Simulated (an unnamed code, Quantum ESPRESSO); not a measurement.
# Evanescent states of SrZrO3, cubic perovskite type, lattice constant set to 4.117 Å, part 2 of 2

Aim: how fast states decay in the gap of SrZrO3, cubic perovskite type, lattice constant set to 4.117 Å.

Quantum ESPRESSO 7.5; plane-wave DFT, LDA, GBRV ultrasoft pseudopotentials; cross-check by the unnamed code with PAW datasets.

So far. Step 2 (SCF with pw.x): The run needed 10 iterations to bring the estimated error under 1e-09 Ry.

The structure was built from a prototype and need not be the compound's stable phase.

### 5. Cross-check with the unnamed code

As a check, the same structure is run in the unnamed code.

Level of this step: plane-wave DFT, LDA, unnamed-code PAW (unnamed code).

Contents of input.yaml:

```yaml
crystal:
  lattice:
    - [4.117, 0.0, 0.0]
    - [0.0, 4.117, 0.0]
    - [0.0, 0.0, 4.117]
  atoms:
    - { symbol: Sr, position: [0.0, 0.0, 0.0] }
    - { symbol: O, position: [0.5, 0.5, 0.0] }
    - { symbol: Zr, position: [0.5, 0.5, 0.5] }
    - { symbol: O, position: [0.5, 0.0, 0.5] }
    - { symbol: O, position: [0.0, 0.5, 0.5] }
kpoints:
  mp_grid: { grid: [6, 6, 6] }
hamiltonian:
  xc: lda
scf:
  occupations: { method: fixed }
  convergence: { dr2_threshold: 1.0e-09 }
output:
  transmission:
    leads: [[0, 0]]
    kpoints: [[0, 0], [0.5, 0], [0.5, 0.5], [0.25, 0]]
    e_range: [-2.04, 4.93]
    de: 0.17
```

The run is started by

```
$ dft run input.yaml --threads 2 --pin off --max-ram 4096MiB --backend cpu --events-out ev --progress --plain --runs-dir out
```

The job ended after 26 s (2 threads of Intel Xeon Platinum 8488C (Sapphire Rapids), shared host; peak memory 0.53 GiB; 33 s of CPU time).

Read from the output:

| Property | Result |
| --- | --- |
| free energy | -9196.7993 eV |
| gap by band count | 3.290 eV |
| symmetry operations | 48 |
| slowest decay at the grid energy nearest mid-gap | 0.2762 Å⁻¹ |
| peak of the smallest κ at the zone centre | 0.2867 Å⁻¹ |
| peak of the smallest κ at (1/2, 0) | 0.3219 Å⁻¹ |
| peak of the smallest κ at (1/4, 0) | 0.3071 Å⁻¹ |
| valence top, on the run's zero | 8.929 eV |

K across = (0, 0) in the cell's reciprocal vectors; values within 0.0025 1/Å of each other count once, columns are sorted by size at each energy, a dash where no further value was kept. The Im kz of the slowest decaying states by energy, zero at the highest filled level of the SCF mesh:

```
energy (eV)  decay 1 (Å⁻¹)  decay 2 (Å⁻¹)  decay 3 (Å⁻¹)
      -2.04          0.244          0.339          0.935
      -1.70          0.140          0.278          0.915
      -1.36          0.279          0.523          0.895
      -1.02         0.0773         0.0920          0.354
      -0.68          0.265          0.295          0.402
      -0.34          0.375          0.434          0.830
       0.00          0.121          0.271          0.422
       0.34          0.178          0.316          0.452
       0.68          0.215          0.332          0.471
       1.02          0.241          0.335          0.480
       1.36          0.261          0.328          0.477
       1.53          0.269          0.322          0.474
       1.87          0.282          0.304          0.466
       2.21          0.277          0.290          0.453
       2.55          0.238          0.294          0.438
       2.89          0.182          0.293          0.419
       3.23         0.0726          0.189          0.284
       3.57          0.264          0.378          0.460
       3.91          0.225          0.236          0.338
       4.25          0.158          0.282          0.309
       4.59          0.198          0.217          0.355
       4.93          0.343          0.439          0.702
```

K across = (0, 0) in the cell's reciprocal vectors. Re kz of states that move upwards against energy, zero at the highest filled level of the SCF mesh:

```
energy (eV)  channel 1 (Å⁻¹)  channel 2 (Å⁻¹)  channel 3 (Å⁻¹)  channel 4 (Å⁻¹)  channel 5 (Å⁻¹)  channel 6 (Å⁻¹)
      -2.04           -0.528           -0.518           -0.518           -0.212                -                -
      -1.70           -0.657           -0.482           -0.482           -0.396                -                -
      -1.36           -0.342           -0.312           -0.281           -0.281                -                -
      -1.02           -0.242                -                -                -                -                -
      -0.68           -0.170                -                -                -                -                -
      -0.34           -0.336           -0.336          -0.0723                -                -                -
       0.00                -                -                -                -                -                -
       0.34                -                -                -                -                -                -
       0.68                -                -                -                -                -                -
       1.02                -                -                -                -                -                -
       1.36                -                -                -                -                -                -
       1.87                -                -                -                -                -                -
       2.21                -                -                -                -                -                -
       2.55                -                -                -                -                -                -
       2.89                -                -                -                -                -                -
       3.23                -                -                -                -                -                -
       3.57            0.163            0.163            0.458                -                -                -
       3.91            0.250            0.250                -                -                -                -
       4.25            0.322            0.322                -                -                -                -
       4.59           0.0839            0.388            0.388                -                -                -
       4.93           0.0858           0.0916            0.213            0.453            0.453                -
```

K across = (1/2, 0) in the cell's reciprocal vectors; values within 0.0025 1/Å of each other count once, columns are sorted by size at each energy, a dash where no further value was kept. Table of Im kz of the slowest decaying states by energy, zero at the highest filled level of the SCF mesh:

```
energy (eV)  decay 1 (Å⁻¹)  decay 2 (Å⁻¹)  decay 3 (Å⁻¹)
      -2.04          0.214          0.522           1.07
      -1.87          0.085          0.106          0.201
      -1.53          0.225          0.360          0.473
      -1.36          0.205          0.421          0.446
      -1.02          0.403          0.572          0.671
      -0.85          0.460          0.594          0.690
      -0.68         0.0710          0.505          0.612
      -0.34         0.0610          0.142          0.575
      -0.17          0.120          0.250          0.604
       0.00          0.156          0.160          0.299
       0.17          0.182          0.306          0.327
       0.34          0.204          0.346          0.443
       0.68          0.238          0.366          0.566
       0.85          0.251          0.371          0.576
       1.02          0.263          0.373          0.583
       1.36          0.283          0.371          0.591
       1.53          0.292          0.367          0.593
       1.87          0.306          0.355          0.593
       2.04          0.312          0.345          0.591
       2.21          0.317          0.335          0.588
       2.55          0.307          0.326          0.580
       2.72          0.290          0.329          0.574
       3.06          0.246          0.335          0.560
       3.23          0.217          0.337          0.551
       3.57          0.133          0.339          0.531
       3.74         0.0342          0.339          0.519
       3.91          0.339          0.506          0.630
       4.25          0.338          0.476          0.611
       4.42          0.336          0.459          0.601
       4.76          0.332          0.418          0.572
       4.93          0.329          0.393          0.540
```

K across = (1/2, 1/2) in the cell's reciprocal vectors; values within 0.0025 1/Å of each other count once, columns are sorted by size at each energy, a dash where no further value was kept. The Im kz of the slowest decaying states by energy, zero at the highest filled level of the SCF mesh:

```
energy (eV)  decay 1 (Å⁻¹)  decay 2 (Å⁻¹)  decay 3 (Å⁻¹)
      -2.04          0.153          0.542          0.976
      -1.87          0.148          0.560          0.986
      -1.53         0.0768          0.591           1.00
      -1.36          0.605           1.01           1.13
      -1.02          0.628           1.01           1.04
      -0.85          0.638          0.979           1.01
      -0.68          0.647          0.911           1.01
      -0.34          0.141          0.662          0.704
      -0.17          0.171          0.488          0.669
       0.00         0.0172         0.0592          0.194
       0.17          0.191          0.214          0.576
       0.34          0.231          0.266          0.685
       0.68          0.259          0.364          0.693
       0.85          0.271          0.400          0.696
       1.02          0.282          0.431          0.698
       1.36          0.300          0.480          0.702
       1.53          0.308          0.499          0.703
       1.87          0.321          0.530          0.703
       2.04          0.327          0.542          0.703
       2.21          0.332          0.551          0.702
       2.55           0.34          0.563          0.698
       2.72          0.343          0.566          0.695
       3.06          0.349          0.567          0.689
       3.23          0.351          0.565          0.685
       3.57          0.353          0.555          0.675
       3.74          0.354          0.548          0.670
       3.91          0.354          0.539          0.664
       4.25          0.353          0.516          0.650
       4.42          0.352          0.502          0.642
       4.76          0.348          0.468          0.622
       4.93          0.346          0.447          0.576
```

K across = (1/4, 0) in the cell's reciprocal vectors; values within 0.0025 1/Å of each other count once, columns are sorted by size at each energy, a dash where no further value was kept. Table of Im kz of the slowest decaying states by energy, zero at the highest filled level of the SCF mesh:

```
energy (eV)  decay 1 (Å⁻¹)  decay 2 (Å⁻¹)  decay 3 (Å⁻¹)
      -2.04          0.518          0.586           1.02
      -1.70         0.0681          0.376          0.496
      -1.36          0.158          0.227          0.536
      -1.02        0.00692          0.386          0.435
      -0.68          0.447          0.526          0.534
      -0.34         0.0285         0.0703          0.355
       0.00          0.147          0.285          0.428
       0.34          0.198          0.332          0.463
       0.68          0.232          0.351          0.481
       1.02          0.258          0.355          0.490
       1.36          0.279          0.351          0.492
       1.53          0.287          0.346          0.491
       1.87          0.301          0.330          0.486
       2.21          0.306          0.312          0.475
       2.55          0.273          0.321          0.459
       2.89          0.226          0.327          0.437
       3.23          0.155          0.331          0.410
       3.57          0.333          0.374          0.580
       3.91          0.326          0.333          0.532
       4.25          0.256          0.332          0.468
       4.59          0.183          0.326          0.414
       4.93          0.171          0.212          0.312
```

### 6. Worked from the printed numbers

T falls as exp(−2κd). With κ = 0.275 1/Å, 10 Å of barrier pass exp(−2 × 0.275 × 10) = 0.0041 of that channel, interfaces aside.

### 7. Outcome

```
gap on the SCF mesh                                                  : 3.29 eV
smallest κ at mid-gap among the four k points, at the zone centre    : 0.275 Å⁻¹
peak of the smallest κ in the stop band at the zone centre           : 0.287 Å⁻¹
peak of the smallest κ in the stop band at (1/2, 0)                  : 0.322 Å⁻¹
peak of the smallest κ in the stop band at (1/4, 0)                  : 0.308 Å⁻¹
energy of the peak at the zone centre, over the highest filled level : 2.04 eV
peak at the zone centre by unnamed                                   : 0.287 Å⁻¹
```

In words: With a gap of 3.29 eV on the mesh, the smallest κ at mid-gap among the four k points, at the zone centre is 0.275 Å⁻¹ (LDA, GBRV ultrasoft). For a barrier with the Fermi level at mid-gap the slowest state found, at the zone centre, loses a factor of ten in probability every 4.2 Å or so. Stop bands away from the zone centre are mostly wider than the gap, so their peaks can lie above the conduction bottom. At the zone centre pwcond's peak is 0.287 and the unnamed code's 0.287 1/Å, 0 % apart. A semilocal gap is too small, often by a third to a half and by more in narrow-gap crystals, so real barriers decay faster. Spin-orbit coupling is left out; depending on the atoms that carry the levels of interest, it can split and shift them by tens to hundreds of meV.

[Logs are printed without paths, hosts, clocks, repeated set-up lines and the standing remarks that a program may print on its own settings, such as how far it seeks lower states.]

[Hosts, paths, dates, database ids (printed as entryN), source tags and the programs' standing remarks are cut or masked in the printed files.]

[Maps of the electrostatic potential energy from the unnamed code leave out the sawtooth potential of an applied field or a dipole correction, so their vacuum need not be flat; planar profiles and work functions include it.]
